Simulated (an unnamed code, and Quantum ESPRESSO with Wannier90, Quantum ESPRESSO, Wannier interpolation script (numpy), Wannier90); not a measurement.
# Do two codes agree on the Hall response of 2H MnSe2 monolayer?

The same cell of 2H MnSe2 monolayer goes through two programs. Which numbers are robust?

Method: PBE, plane waves, spinors with spin–orbit coupling; Wannier interpolation, in the unnamed code, and Quantum ESPRESSO with Wannier90.

### Step 1. The structure

The cell holds 3 atoms: 1 Mn and 2 Se. Cell: a = 3.300 Å, b = 3.300 Å, c = 16.350 Å, α = 90.0°, β = 90.0°, γ = 120.0°. own sheet built from covalent radii, 13 A of vacuum; start for a relaxation. Vacuum lies along c.

Structure file:

```cif
data_structure
_symmetry_space_group_name_H-M 'P 1'
_symmetry_Int_Tables_number 1
_cell_length_a 3.2997
_cell_length_b 3.2997
_cell_length_c 16.3500
_cell_angle_alpha 90.000
_cell_angle_beta 90.000
_cell_angle_gamma 120.000
_cell_volume 154.17
loop_
_atom_site_label
_atom_site_type_symbol
_atom_site_fract_x
_atom_site_fract_y
_atom_site_fract_z
_atom_site_occupancy
Mn1 Mn 0.00000 0.00000 0.50000 1
Se2 Se 0.33333 0.66667 0.60258 1
Se3 Se 0.33333 0.66667 0.39742 1
```

 

### Step 2. Coarse relaxation

The built sheet is only a guess, so atoms and in-plane cell are relaxed first, cheaply: no spin–orbit coupling and a coarse mesh. The height of the cell is held.

input.yaml

```yaml
crystal:
  lattice:
    - [3.29966, 0.0, 0.0]
    - [-1.64983, 2.857589, 0.0]
    - [0.0, 0.0, 16.35]
  atoms:
    - { symbol: Mn, position: [0.0, 0.0, 0.5], spin: 4.0 }
    - { symbol: Se, position: [0.33333333, 0.66666667, 0.60258482] }
    - { symbol: Se, position: [0.33333333, 0.66666667, 0.39741518] }
magnetization:
  spin_polarized: true
kpoints:
  mp_grid: { grid: [6, 6, 1] }
scf:
  occupations: { method: fermi_dirac, width: 0.05 }
  max_iter: 100
  lower_state_search: "off"
hamiltonian:
  xc: pbe
  pseudopotentials: { kind: paw, paw: { folder: soft_1 } }
relax:
  adjacent_minimum: "off"
  f_tol: 0.05
  max_steps: 40
  cell: { fix: [c, alpha, beta] }
```

Run with:

```sh
> dft run input.yaml --threads 4 --pin off --max-ram 10240MiB --backend cpu --events-out ev --progress --plain --runs-dir out
```

Numbers of over 12 decimals in the logs are rounded to 6 here.

The program printed:

```text
Engine: dft, aarch64-unknown-linux-gnu
Pseudopotentials: kind: paw
Pseudopotential: Mn, paw, valence charge 15, recommended cutoff 420 eV (normal), soft_1/Mn.paw
Pseudopotential: Se, paw, valence charge 16, recommended cutoff 420 eV (normal), soft_1/Se.paw
Functional definition: PBE
  parameter kappa = 0.804
  parameter beta = 0.066725
[...]
cell:  # Å, volume = 160.1196 Å³
    - [3.362777, 0, 0]
    - [-1.681388, 2.912250, 0]
    - [0, 0, 16.35]
  atoms:
    - { symbol: Mn, position: [3.7007434429898756e-17, 3.289549685743081e-17, 0.5] }
    - { symbol: Se, position: [0.333333, 0.666667, 0.592449] }
    - { symbol: Se, position: [0.333333, 0.666667, 0.407551] }
[key lines of the parts left out:]
SCF converged after 12 iterations
Magnetization: 2.2378 μB (24.6189 up, 22.3811 down)
Free energy (F): -14838.034124 eV
Fermi energy:    0.752427 eV
P = ⅓ Tr σ = 0.0182 GPa (0.182 kbar)
```

The job ended after 7.3 s (4 threads of Arm Neoverse V2, shared host; peak memory 0.45 GiB; 27 s of CPU time).

The steps of the relaxation:

```tsv
step	energy less that of the first step (eV)	largest force component (eV/Å)	pressure (GPa)	volume (Å³)
1	0.0000	1.0855	-1.32	154.17
2	-0.1893	0.1977	-0.01	164.46
3	-0.1982	0.1104	-0.28	161.37
4	-0.2000	0.0518	-0.09	160.18
5	-0.2003	0.0047	0.01	160.12
6*	-0.2016	0.0038	0.02	160.12
```

Relaxation steps marked * repeat the geometry before them on a plane-wave basis chosen anew for their cell, so energy and pressure can jump there.

Forces are held to the 12 operations that the run works with; a distortion that breaks them can't arise in this run.

```tsv
cell as run	before	after	change
a (Å)	3.300	3.363	+1.9 %
b (Å)	3.300	3.363	+1.9 %
```

The atoms that moved most (Å, along periodic axes as changes of fractional coordinates times the final cell, across vacuum about the mean position):

```tsv
atom	dx	dy	dz	length
Se2	0.000	0.000	-0.166	0.166
Se3	0.000	0.000	0.166	0.166
```

Final coordinates:

```cif
data_structure
_symmetry_space_group_name_H-M 'P 1'
_symmetry_Int_Tables_number 1
_cell_length_a 3.3628
_cell_length_b 3.3628
_cell_length_c 16.3500
_cell_angle_alpha 90.000
_cell_angle_beta 90.000
_cell_angle_gamma 120.000
_cell_volume 160.12
loop_
_atom_site_label
_atom_site_type_symbol
_atom_site_fract_x
_atom_site_fract_y
_atom_site_fract_z
_atom_site_occupancy
Mn1 Mn 0.00000 0.00000 0.50000 1
Se2 Se 0.33333 0.66667 0.59245 1
Se3 Se 0.33333 0.66667 0.40755 1
```

### Step 3. Relaxation

A finer mesh and a tighter force limit finish the relaxation; a new start also renews the basis for the changed cell.

input.yaml, the sections that differ from step 2:

```yaml
crystal:
  lattice:
    - [3.362776555, 0.0, 0.0]
    - [-1.6813882775, 2.9122499239, 0.0]
    - [0.0, 0.0, 16.35]
  atoms:
    - { symbol: Mn, position: [0.0, 0.0, 0.5], spin: 4.0 }
    - { symbol: Se, position: [0.3333333333, 0.6666666667, 0.5924490853] }
    - { symbol: Se, position: [0.3333333333, 0.6666666667, 0.4075509147] }
kpoints:
  mp_grid: { grid: [8, 8, 1] }
relax:
  adjacent_minimum: "off"
  f_tol: 0.01
  max_steps: 60
  cell: { fix: [c, alpha, beta] }
# magnetization, scf, hamiltonian: as in step 2
```

The program printed:

```text
[...]
Crystal: 3 atoms, lattice volume = 160.120 Å³
Basis set: ecut = 420 eV, 3163 PW (Γ), exchange–correlation on 48×48×240 points (8 copies of the dense FFT grid, shifted against one another)
Bands: 31, of which v1, the nominal top of the filled ones, is band 24 counted from 1 (23 counted from 0)
Symmetry: 12 space group operations
[...]
P = ⅓ Tr σ = -0.0138 GPa (-0.138 kbar)
--- Relaxed structure (3 steps of the walk, 3 accepted, 1 SCFs on fresh bases) ---
[...]
cell:  # Å, volume = 159.1689 Å³
    - [3.352779, 0, 0]
    - [-1.676389, 2.903592, 0]
    - [0, 0, 16.35]
  atoms:
    - { symbol: Mn, position: [0, -2.878355989888598e-17, 0.5] }
    - { symbol: Se, position: [0.333333, 0.666667, 0.592834] }
    - { symbol: Se, position: [0.333333, 0.666667, 0.407166] }
[key lines of the parts left out:]
SCF converged after 7 iterations
Magnetization: 2.1824 μB (24.5912 up, 22.4088 down)
Free energy (F): -14838.048506 eV
Fermi energy:    0.785905 eV
```

Elapsed: 5.9 s, on 4 threads; peak memory 0.46 GiB; 22 s of CPU time.

Step by step:

```tsv
step	energy less that of the first step (eV)	largest force component (eV/Å)	pressure (GPa)	volume (Å³)
1	0.0000	0.0274	-0.06	160.12
2	-0.0007	0.0282	-0.04	159.02
3	-0.0007	0.0046	-0.01	159.17
4*	-0.0006	0.0046	-0.01	159.17
```

Relaxation steps marked * repeat the geometry before them on a plane-wave basis chosen anew for their cell, so energy and pressure can jump there.

The run keeps the 12 symmetry operations that it works with, so distortions that break them were not tested.

```tsv
cell as run	before	after	change
a (Å)	3.363	3.353	-0.3 %
b (Å)	3.363	3.353	-0.3 %
```

The relaxed structure:

```xyz
3
Lattice="3.3528 0.0000 0.0000 -1.6764 2.9036 0.0000 0.0000 0.0000 16.3500" Properties=species:S:1:pos:R:3
Mn    0.0000    0.0000    8.1750
Se    0.0000    1.9357    9.6928
Se    0.0000    1.9357    6.6572
```

The relaxations use PAW potentials, the runs below norm-conserving ones.

### Step 4. Self-consistent run, the unnamed code

Anomalous and spin Hall currents need spin–orbit coupling here, so the states are spinors from the start. The run fixes the density and the energy scale for the windows of the Wannier step. With the coupling on, the direction of the moments lowers the symmetry and decides which components may be finite. A path through the zone is solved too, as a test for the model.

Starting order: parallel moments, majority spin along (0.00, 0.00, 1.00).

input.yaml

```yaml
crystal:
  lattice:
    - [3.3527789366, 0.0, 0.0]
    - [-1.6763894683, 2.9035917324, 0.0]
    - [0.0, 0.0, 16.35]
  atoms:
    - { symbol: Mn, position: [0.0, 0.0, 0.5], spin: 4.0, spin_axis: [0.0, 0.0, 1.0] }
    - { symbol: Se, position: [0.3333333333, 0.6666666667, 0.5928336473] }
    - { symbol: Se, position: [0.3333333333, 0.6666666667, 0.4071663527] }
kpoints:
  mp_grid: { grid: [7, 7, 1] }
  band_path:
    path:
      - [0.0, 0.0, 0.0]
      - [0.5, 0.0, 0.0]
      - [0.3333333333, 0.3333333333, 0.0]
      - [0.0, 0.0, 0.0]
    npoints: 15
scf:
  occupations: { method: fermi_dirac, width: 0.05 }
  n_extra_bands: 11
  max_iter: 120
  lower_state_search: "off"
hamiltonian:
  xc: pbe
  pseudopotentials: { kind: nc_fr }
magnetization:
  noncollinear: true
  spin_orbit: true
basis:
  ecutwfc: 1040.0
output:
  write_bands: true
  eigenvalues: true
checkpoint:
  write: ck
```

The program printed:

```text
Warning: basis.ecutwfc = 1040 eV is below the records' recommended 1306.14654 eV, and the density's cutoff is lower with it unless basis.ecutrho_ratio is high enough to keep the records' density cutoff: compare with a run at a higher cutoff
[...]
Crystal: 3 atoms, lattice volume = 159.169 Å³
Basis set: ecut = 1040 eV, 12139 PW (Γ)
[...]
k-point 0: bands = [... 43 lower, -0.1379, 0.0062, 1.6373, 2.4893, 2.6109, 2.7456, 2.9356, 3.0082, ... 7 higher]
  k-point 1: bands = [... 43 lower, -0.1733, -0.1655, 1.4562, 1.5084, 1.7546, 2.1414, 2.5540, 2.7967, ... 7 higher]
  k-point 2: bands = [... 43 lower, -0.4325, -0.3971, 0.3881, 1.0874, 1.1772, 1.6272, 2.6973, 2.6975, ... 7 higher]
  k-point 11: bands = [... 43 lower, -1.0856, -0.5941, -0.4259, 0.5740, 1.4441, 1.4894, 2.2918, 2.6654, ... 7 higher]
[key lines of the parts left out:]
SCF converged after 17 iterations
Magnetization: |M| = 2.2235 μB,  M = (-0.0000, -0.0000, +2.2235) μB
Free energy (F): -9561.159658 eV
Fermi energy:    1.154049 eV
```

Wall time 83 s (4 threads); peak memory 2.5 GiB.

Read from the output:

| Property | Result |
| --- | --- |
| Fermi energy | 1.154 eV |
| magnetization | 2.223 μB |

The run ends ferromagnetic, in the typed pattern.

The cutoff lies under the one recommended for these potentials, to save time; total energies need not be converged at it.

### Step 5. Topological invariants

The run restarts from the converged density, follows the filled states over planes of the zone, and reads parities where the symmetry of the state allows it.

input.yaml, the sections that differ from step 4:

```yaml
kpoints:
  mp_grid: { grid: [7, 7, 1] }
checkpoint:
  read: ck
output:
  topological_invariants: true
# crystal, scf, hamiltonian, magnetization, basis: as in step 4
```

The program printed:

```text
[...]
Crystal: 3 atoms, lattice volume = 159.169 Å³
Basis set: ecut = 1040 eV, 12139 PW (Γ)
Bands: 58, of which v1, the nominal top of the filled ones, is band 47 counted from 1 (46 counted from 0)
Symmetry: 6 space group operations + 6 with time reversal
[...]
k-points: 12 of 49 (time reversal used)
[...]
smallest direct gap kept (no minimum is searched for): 1.00e-4 eV, known to 4.9e-3 eV, at k = (0.3080, 0.6920, 0.0000) in reciprocal vectors
  plane       C
  k3 = 0      –   in a cell that reaches it, or an image of one, bands 47 and 48 are not found separated: smallest gap kept 1.00e-4 eV, known to 4.9e-3 eV, at k = (0.3080, 0.6920, 0.0000) in reciprocal vectors
[key lines of the parts left out:]
Converged-ψ floor refinement (derivative, response, wavefunction or occupation consumer): ⟨swp⟩=8.7  Hψ=2784  notcnv=0
SCF converged after 4 iterations
Magnetization: |M| = 2.2235 μB,  M = (+0.0000, -0.0000, +2.2235) μB
Free energy (F): -9561.159658 eV
Fermi energy:    1.154172 eV
```

The job ended after 88 s (4 threads; peak memory 2.3 GiB; 5.5 min of CPU time).

Planes of the zone:

```tsv
normal	place	result
b3	centre	bands touch or are unresolved
```

The lowest 47 bands and the next ones touch, or come too close for this mesh to tell, so no index of the whole zone is read.

### Step 6. Overlaps and projections

Hall sums need up to millions of k-points, far too many to solve directly. Wannier functions carry the Hamiltonian from a coarse mesh to any point. States in the frozen window are kept exactly on the mesh, and the wide outer window gives the s and p orbitals states to project on.

Trial orbitals: Mn 4s, Mn 3d, Se 4s and Se 4p (28 spinor functions). The windows are counted from the Fermi energy of the run before: outer to 10.8 eV above it, frozen to 3.0 eV.

Edit input.yaml of step 5 so:

```diff
@@ -26,3 +26,12 @@
   read: ck
+  post_process_only: true
 output:
-  topological_invariants: true
+  wannier:
+    kmesh: [5, 5, 1]
+    projections:
+      - { species: Mn, l: s, shell: 4 }
+      - { species: Mn, l: d, shell: 3 }
+      - { species: Se, l: s, shell: 4 }
+      - { species: Se, l: p, shell: 4 }
+    seedname: w
+    disentanglement: { window: [-13.89, 12.01], frozen_window: [-13.89, 4.15] }
```

The program printed:

```text
[...]
Crystal: 3 atoms, lattice volume = 159.169 Å³
Basis set: ecut = 1040 eV, 12139 PW (Γ)
Bands: 58, of which v1, the nominal top of the filled ones, is band 47 counted from 1 (46 counted from 0)
Symmetry: 6 space group operations + 6 with time reversal
[...]
k-points: 12 of 49 (time reversal used)
Projection manifold: j_resolved (fully-relativistic pseudo-atomic orbitals)
[...]
--- Band table (eV; the first three rows and the last of 12) ---
  k-point 0: bands = [... 43 lower, -0.1379, 0.0062, 1.6373, 2.4893, 2.6109, 2.7456, 2.9356, 3.0082, ... 7 higher]
  k-point 1: bands = [... 43 lower, -0.1733, -0.1655, 1.4562, 1.5084, 1.7546, 2.1414, 2.5540, 2.7967, ... 7 higher]
  k-point 2: bands = [... 43 lower, -0.4325, -0.3971, 0.3881, 1.0874, 1.1772, 1.6272, 2.6973, 2.6975, ... 7 higher]
  k-point 11: bands = [... 43 lower, -1.0856, -0.5941, -0.4259, 0.5740, 1.4441, 1.4894, 2.2918, 2.6654, ... 7 higher]
[key lines of the parts left out:]
Magnetization: |M| = 2.2235 μB,  M = (-0.0000, -0.0000, +2.2235) μB
Free energy (F): -9561.159658 eV
Fermi energy:    1.154049 eV
```

Elapsed: 65 s, on 4 threads; peak memory 1.9 GiB; 4.2 min of CPU time.

The run warns that some states missed the solver's threshold; the test on the path below shows whether that reached the model.

The run wrote the overlaps, projections and energies for the next step.

(Part 1 of 3 ends here.)

[Logs and program files are shortened in this print: banners, set-up blocks, solver, clock and traceback lines can be left out without a mark of their own.]

[Logs are printed without paths, hosts, clocks, repeated set-up lines and the standing remarks that a program may print on its own settings, such as how far it seeks lower states.]

[Hosts, paths, dates, database ids (printed as entryN), source tags and the programs' standing remarks are cut or masked in the printed files.]

[Where a cell is said to come from a database of computed structures, the database is the Materials Project.]

[Lattice constants of own cells that a recipe calls measured were typed without a cited source.]

[This study's Quantum ESPRESSO runs used version 7.5.]
